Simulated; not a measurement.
# Lattice dynamics of TlCl (model cell, started as layered BN type), part 2 of 3

How does TlCl (model cell, started as layered BN type) vibrate, and is this structure a minimum?

DFT PBEsol, scalar-relativistic, plane waves, PAW; PAW set soft_1.

So far. Step 4 (Relaxing to small forces for the phonons, k-mesh 6×6×4): The forces vanish by symmetry and the pressure is 0.000 GPa, within the tolerances set. The cell now holds 39.05 Å³/atom.

The structure was built from a prototype and need not be the compound's stable phase.

### Step 5. A first phonon run

The phonons are first tried on the mesh that the gap suggested.

Contents of input.yaml:

```yaml
crystal:
  lattice:
    - [5.3483869645, 0.0, 0.0]
    - [-2.6741934823, 4.6318389805, 0.0]
    - [0.0, 0.0, 6.3056343647]
  atoms:
    - { symbol: Tl, position: [0.3333333333, 0.6666666667, 0.25] }
    - { symbol: Tl, position: [0.6666666667, 0.3333333333, 0.75] }
    - { symbol: Cl, position: [0.6666666667, 0.3333333333, 0.25] }
    - { symbol: Cl, position: [0.3333333333, 0.6666666667, 0.75] }
kpoints:
  mp_grid: { grid: [6, 6, 4] }
hamiltonian:
  xc: pbesol
  pseudopotentials: { kind: paw, paw: { folder: soft_1 }, xc_functional: pbe }
scf:
  occupations: { method: fixed }
output:
  eigenvalues: true
phonons:
  method: dfpt
  dielectric: true
  rigid_motions: translations
  raman: true
```

The run is started by

```sh
dft run input.yaml --threads 4 --pin off --max-ram 10240MiB --backend cpu --events-out ev --progress --plain --runs-dir out
```

Numbers of over 12 decimals in the logs are rounded to 6 here.

What it wrote:

```text
[...]
Crystal: 4 atoms, lattice volume = 156.209 Å³
Basis set: ecut = 420 eV, 3039 PW (Γ), exchange–correlation on 72×72×96 points (8 copies of the dense FFT grid, shifted against one another)
Bands: 24, of which v1, the nominal top of the filled ones, is band 20 counted from 1 (19 counted from 0)
Symmetry: 24 space group operations
k-points: 47 of 144 (irreducible under 2 space group operations, time reversal used)
[...]
ω (cm⁻¹)  modes    IR ((D/Å)²/amu)  static Raman (Å⁴/amu)  depolarisation
         20.62      2             0.0000                 0.0004           0.750
         32.94      1             0.0000                 0.0000               —
         58.48      1             0.0000                 0.0000               —
         94.61      2             0.0000               167.7556           0.750
        104.25      2             6.6579                 0.0000               —
        160.94      1             5.8943                 0.0000               —
[key lines of the parts left out:]
SCF converged after 10 iterations
Free energy (F): -24720.458820 eV
Fermi energy:    2.320445 eV
```

Elapsed: 3.7 min, on 4 threads of Arm Neoverse V2, shared host; peak memory 2 GiB.

This step gave:

* sum-rule residual before enforcement: 9.89e-5 eV/Å²
* miss of the charge sum rule: 0.006093 e
* estimated error of the dielectric tensor: 0.01337
* estimated error of the Born charges: 0.01661 e
* point group: 6/mmm
* highest optical mode at the zone centre (no LO-TO term): 104.2 cm⁻¹
* lowest optical zone-centre mode: 20.62 cm⁻¹
* mean high-frequency dielectric constant: 3.542
* largest Born charge (third of the trace): 1.639 e
* mean static dielectric constant: 11.02
* top of the zone-centre spectrum with the field: 160.9 cm⁻¹

The highest optical mode at Γ without the field comes at 104.2 cm⁻¹, but the log warns of the mesh: “the force constants stand on the 6×6×4 k-mesh, whose period is 13.13 times the interband length at k = (0.3333, 0.3333, -0.5000), direct gap 3.202 eV, under 14: take them and everything formed from them as unconverged”.

### Step 6. Relaxing to small forces for the phonons, k-mesh 9×9×6

The k mesh is raised to 9×9×6 since a zone-centre run on the first mesh warned that it was too coarse for the force constants, and the cell is relaxed again on it.

input.yaml, the sections that differ from step 5:

```yaml
kpoints:
  mp_grid: { grid: [9, 9, 6] }
output:
  forces: true
  stress: true
  eigenvalues: true
relax:
  adjacent_minimum: "off"
  f_tol: 0.001
  max_steps: 60
  cell: { stress_tol: 0.01 }
# crystal, hamiltonian, scf: as in step 5
# phonons: removed
```

What it wrote:

```text
[...]
Crystal: 4 atoms, lattice volume = 156.209 Å³
Basis set: ecut = 420 eV, 3039 PW (Γ), exchange–correlation on 72×72×90 points (8 copies of the dense FFT grid, shifted against one another)
Bands: 24, of which v1, the nominal top of the filled ones, is band 20 counted from 1 (19 counted from 0)
Symmetry: 24 space group operations
[...]
k-points: 48 of 486
[...]
--- Relaxed structure (3 steps of the walk, 3 accepted, 1 SCFs on fresh bases) ---
[...]
cell:  # Å, volume = 156.1274 Å³
    - [5.349472, 2.887342545556061e-11, 0]
    - [-2.674736, 4.632779, 0]
    - [0, 0, 6.299800]
  atoms:
    - { symbol: Tl, position: [0.333333, 0.666667, 0.25] }
    - { symbol: Tl, position: [0.666667, 0.333333, 0.75] }
    - { symbol: Cl, position: [0.666667, 0.333333, 0.25] }
    - { symbol: Cl, position: [0.333333, 0.666667, 0.75] }
[key lines of the parts left out:]
SCF converged after 8 iterations
Free energy (F): -24720.460605 eV
Fermi energy:    2.326663 eV
P = ⅓ Tr σ = 0.0004 GPa (0.004 kbar)
```

Elapsed: 8 s, on 4 threads; peak memory 0.58 GiB.

Little changed from the start: no atom moved by 0.005 Å and no cell edge by 0.1 %.

Numbers from this step:

```
pressure           : 3.87e-4 GPa
gap on the k-mesh  : 3.161 eV
volume per atom    : 39.03 Å³
direct gap on mesh : 3.201 eV
```

The forces vanish by symmetry and the pressure is 0.000 GPa, within the tolerances set. The cell now holds 39.03 Å³/atom.

### Step 7. Zone-centre response

The zone centre comes first: it holds the modes that light can see, as far as symmetry allows. The response to a homogeneous field gives the Born charges and the dielectric tensor, and its change with displacement the Raman tensors.

input.yaml, the sections that differ from step 6:

```yaml
crystal:
  lattice:
    - [5.349471983, 0.0, 0.0]
    - [-2.6747359915, 4.6327786341, 0.0]
    - [0.0, 0.0, 6.2997996171]
  atoms:
    - { symbol: Tl, position: [0.3333333333, 0.6666666667, 0.25] }
    - { symbol: Tl, position: [0.6666666667, 0.3333333333, 0.75] }
    - { symbol: Cl, position: [0.6666666667, 0.3333333333, 0.25] }
    - { symbol: Cl, position: [0.3333333333, 0.6666666667, 0.75] }
output:
  eigenvalues: true
phonons:
  method: dfpt
  dielectric: true
  rigid_motions: translations
  raman: true
# kpoints, hamiltonian, scf: as in step 6
# relax: removed
```

What it wrote:

```text
[...]
Crystal: 4 atoms, lattice volume = 156.127 Å³
Basis set: ecut = 420 eV, 3039 PW (Γ), exchange–correlation on 72×72×96 points (8 copies of the dense FFT grid, shifted against one another)
Bands: 24, of which v1, the nominal top of the filled ones, is band 20 counted from 1 (19 counted from 0)
Symmetry: 24 space group operations
k-points: 140 of 486 (irreducible under 2 space group operations, time reversal used)
[...]
SCF iter   1: F=—  HF=-24721.758517 eV  |F-HF|=—  |Δ(HF+E_count)|=         —  Δρ=3.62e-2  dr2=3.76e0  ethr=3.10e-3  ⟨swp⟩=5.0  Hψ=14047  notcnv=0  defer=243
[...]
SCF iter  10: F=-24720.460605 eV  HF=-24720.460605 eV  |F-HF|=3.09e-10  |Δ(HF+E_count)|=   3.07e-9  Δρ=1.24e-7  dr2=3.72e-11  ethr=1.00e-12  ⟨swp⟩=10.7  Hψ=23790  notcnv=0
SCF 1 converged in 10 iterations: F = -24720.460605 eV  dr2 = 3.72e-11
[...]
NSCF: frozen V_eff on 4 k-points
[...]
Bands: 21, of which v1, the nominal top of the filled ones, is band 20 counted from 1 (19 counted from 0)
k-points: 90
[...]
Eigensolver: Dense (90 Hₖ)
SCF iter   1: F=—  HF=-24720.453494 eV  |F-HF|=—  |Δ(HF+E_count)|=         —  Δρ=9.06e-5  dr2=2.29e-6  ethr=1.00e-1
[...]
SCF iter   5: F=-24720.453497 eV  HF=-24720.453497 eV  |F-HF|=8.00e-11  |Δ(HF+E_count)|=  5.09e-10  Δρ=1.20e-7  dr2=7.51e-11  ethr=2.53e-12
SCF 1 converged in 5 iterations: F = -24720.453497 eV  dr2 = 7.51e-11
[...]
SCF converged after 10 iterations
Free energy (F): -24720.460605 eV
[...]
Internal energy: -24720.460605 eV  (E = F + TS)
E sigma→0 (E₀):  -24720.460605 eV
Fermi energy:    2.326663 eV
[...]
--- Band table (eV; the first three rows and the last of 140) ---
  k-point 0: bands = [... 16 lower, 0.0967, 0.4665, 0.5502, 0.5502, 6.8492, 6.8492, 7.2580, 7.2580]
  k-point 1: bands = [... 16 lower, 0.1322, 0.5263, 0.5263, 0.7821, 6.8037, 6.8037, 7.1595, 7.1595]
  k-point 2: bands = [... 16 lower, 0.4554, 0.4554, 0.9280, 1.3441, 6.7443, 6.7443, 6.7523, 6.9515]
  k-point 139: bands = [... 16 lower, 0.6658, 0.6658, 2.1159, 2.1159, 5.5410, 5.5410, 7.1371, 7.1371]
[...]
ASR residual: 9.353e-5 → 0.000e0 eV/Å²; symmetrization residual: 1.716e-5 eV/Å²
  ASR residual per site (eV/Å²): 9.35e-5 9.35e-5 1.36e-5 1.36e-5
[...]
ε∞ (high-frequency dielectric tensor):
        3.318127     0.000000     0.000000
        0.000000     3.318127     0.000000
        0.000000     0.000000     3.996194
  ε⁰ (static dielectric tensor: ions relaxed, cell fixed):
        7.491067     0.000000    -0.000000
        0.000000     7.491067    -0.000000
       -0.000000    -0.000000    17.757907
  ε⁰ − ε∞ (ionic part):
        4.172939     0.000000    -0.000000
        0.000000     4.172939    -0.000000
       -0.000000    -0.000000    13.761713
[...]
Born effective charges Z* (e; rows j = field, columns β = displacement):
    site 0:
         1.47503   -0.00000    0.00000
         0.00000    1.47503    0.00000
         0.00000    0.00000    1.96954
    site 1:
         1.47503    0.00000    0.00000
         0.00000    1.47503    0.00000
         0.00000    0.00000    1.96954
    site 2:
        -1.47503   -0.00000    0.00000
         0.00000   -1.47503    0.00000
         0.00000    0.00000   -1.96954
    site 3:
        -1.47503    0.00000    0.00000
        -0.00000   -1.47503    0.00000
         0.00000    0.00000   -1.96954
  Z* charge neutrality: 5.336e-3 e pre-enforcement
[...]
optical modes at Γ without the LO–TO term, one row a degenerate level:
      ω (cm⁻¹)  modes    IR ((D/Å)²/amu)  static Raman (Å⁴/amu)  depolarisation
         21.24      2             0.0000                 0.0053           0.750
         33.07      1             0.0000                 0.0000               —
         59.62      1             0.0000                 0.0000               —
         76.69      1             5.9248                 0.0000               —
         94.76      2             0.0000               167.3598           0.750
        104.30      2             6.6462                 0.0000               —
  optical modes at Γ + LO–TO along q̂ = [1.0000, 0.0000, 0.0000]:
      ω (cm⁻¹)  modes    IR ((D/Å)²/amu)  static Raman (Å⁴/amu)  depolarisation
         21.24      2             0.0000                 0.0053           0.750
         33.07      1             0.0000                 0.0000               —
         59.62      1             0.0000                 0.0000               —
         76.69      1             5.9248                 0.0000               —
         94.76      2             0.0000               167.3598           0.750
        104.30      1             3.3231                 0.0000               —
        156.72      1             3.3231                 0.0000               —
  optical modes at Γ + LO–TO along q̂ = [0.0000, 1.0000, 0.0000]:
      ω (cm⁻¹)  modes    IR ((D/Å)²/amu)  static Raman (Å⁴/amu)  depolarisation
         21.24      2             0.0000                 0.0053           0.750
         33.07      1             0.0000                 0.0000               —
         59.62      1             0.0000                 0.0000               —
         76.69      1             5.9248                 0.0000               —
         94.76      2             0.0000               167.3598           0.750
        104.30      1             3.3231                 0.0000               —
        156.72      1             3.3231                 0.0000               —
  optical modes at Γ + LO–TO along q̂ = [0.0000, 0.0000, 1.0000]:
      ω (cm⁻¹)  modes    IR ((D/Å)²/amu)  static Raman (Å⁴/amu)  depolarisation
         21.24      2             0.0000                 0.0053           0.750
         33.07      1             0.0000                 0.0000               —
         59.62      1             0.0000                 0.0000               —
         94.76      2             0.0000               167.3598           0.750
        104.30      2             6.6462                 0.0000               —
        161.66      1             5.9248                 0.0000               —
```

Elapsed: 6.3 min, on 4 threads; peak memory 2.3 GiB.

In the SCF lines HF is the Harris–Foulkes energy and dr2 the Hartree energy of the density residual, in eV; the loop may stop once dr2 is under the threshold and the program's other checks hold. Hψ counts applications of the Hamiltonian.

Numbers from this step:

- sum-rule residual before enforcement: 9.35e-5 eV/Å²
- miss of the charge sum rule: 0.005336 e
- estimated error of the dielectric tensor: 0.01103
- estimated error of the Born charges: 0.01679 e
- highest optical mode at the zone centre (no LO-TO term): 104.3 cm⁻¹
- lowest optical zone-centre mode: 21.24 cm⁻¹
- mean high-frequency dielectric constant: 3.544
- largest Born charge (third of the trace): 1.640 e
- mean static dielectric constant: 10.91
- top of the zone-centre spectrum with the field: 161.7 cm⁻¹

Without the LO-TO term. Patterns of degenerate modes are one choice out of their space. The modes at Γ (shares of kinetic energy by element, %):

| mode | frequency (cm⁻¹) | symmetry | Tl % | Cl % |
| --- | --- | --- | --- | --- |
| 1 | 0.0 | acoustic | 85 | 15 |
| 2 | 0.0 | acoustic | 85 | 15 |
| 3 | 0.0 | acoustic | 85 | 15 |
| 4 | 21.2 | E2g | 83 | 17 |
| 5 | 21.2 | E2g | 83 | 17 |
| 6 | 33.1 | B1g | 64 | 36 |
| 7 | 59.6 | B1g | 36 | 64 |
| 8 | 76.7 | A2u | 15 | 85 |
| 9 | 94.8 | E2g | 17 | 83 |
| 10 | 94.8 | E2g | 17 | 83 |
| 11 | 104.3 | E1u | 15 | 85 |
| 12 | 104.3 | E1u | 15 | 85 |

Displacements in mode 4 (21.2 cm⁻¹), the largest set to 1:
```
Tl1 -0.15  0.91  0.00
Tl2  0.15 -0.91  0.00
Cl3 -0.17  1.00  0.00
Cl4  0.17 -1.00  0.00
```

Displacements in mode 8 (76.7 cm⁻¹), the largest set to 1:
```
Tl1  0.00  0.00 -0.17
Tl2  0.00  0.00 -0.17
Cl3  0.00  0.00  1.00
Cl4  0.00  0.00  1.00
```

Optical modes at the zone centre, without and with the macroscopic field of the longitudinal modes; each column is sorted by frequency, so a row need not hold one and the same mode. Modes with and without the field, by row:

| rank among optical modes | no field (cm⁻¹) | q along (1, 0, 0) (cm⁻¹) | q along (0, 0, 1) (cm⁻¹) |
| --- | --- | --- | --- |
| 1 | 21.2 | 21.2 | 21.2 |
| 2 | 21.2 | 21.2 | 21.2 |
| 3 | 33.1 | 33.1 | 33.1 |
| 4 | 59.6 | 59.6 | 59.6 |
| 5 | 76.7 | 76.7 | 94.8 |
| 6 | 94.8 | 94.8 | 94.8 |
| 7 | 94.8 | 94.8 | 104.3 |
| 8 | 104.3 | 104.3 | 104.3 |
| 9 | 104.3 | 156.7 | 161.7 |

Born charge (rows field, columns displacement) (e), principal values of the symmetric part by kind of site:

| atom | atoms with these values | low | middle | high | mean |
| --- | --- | --- | --- | --- | --- |
| Tl1 | 2 | 1.48 | 1.48 | 1.97 | 1.64 |
| Cl3 | 2 | -1.97 | -1.48 | -1.48 | -1.64 |

In full for Cl3:

```
-1.48  0.00  0.00
 0.00 -1.48  0.00
 0.00  0.00 -1.97
```

High-frequency dielectric tensor:

```
3.32 0.00 0.00
0.00 3.32 0.00
0.00 0.00 4.00
```

Static dielectric tensor (ions relaxed, fixed cell):

```
 7.49  0.00  0.00
 0.00  7.49  0.00
 0.00  0.00 17.76
```

Transverse modes. Lines of the infrared spectrum (strongest = 100):

| position (cm⁻¹) | label | relative intensity |
| --- | --- | --- |
| 21 | E2g | 0.0 |
| 33 | B1g | 0.0 |
| 60 | B1g | 0.0 |
| 77 | A2u | 89 |
| 95 | E2g | 0.0 |
| 104 | E1u | 100 |

Activity x (w_L - w)^4 (n + 1)/w, 532 nm, 300 K; modes without the macroscopic field alone. Raman lines, with heights relative to the strongest:

| position (cm⁻¹) | label | relative intensity |
| --- | --- | --- |
| 21 | E2g | 0.1 |
| 33 | B1g | 0.0 |
| 60 | B1g | 0.0 |
| 77 | A2u | 0.0 |
| 95 | E2g | 100 |
| 104 | E1u | 0.0 |

Before it was imposed, the acoustic sum rule was missed by 9.4e-5 eV/Å² and the charge sum rule by 0.0053 e. Small misses are needed for a sound result but don't prove that mesh and cutoff are converged. Against the first mesh the highest mode moved by +0.0 cm⁻¹. The lowest optical mode is real, 21.2 cm⁻¹.

(Continued in part 3 of 3.)

[Logs are printed without paths, hosts, clocks, repeated set-up lines and the standing remarks that a program may print on its own settings, such as how far it seeks lower states.]

[Hosts, paths, dates, database ids (printed as entryN), source tags and the programs' standing remarks are cut or masked in the printed files.]
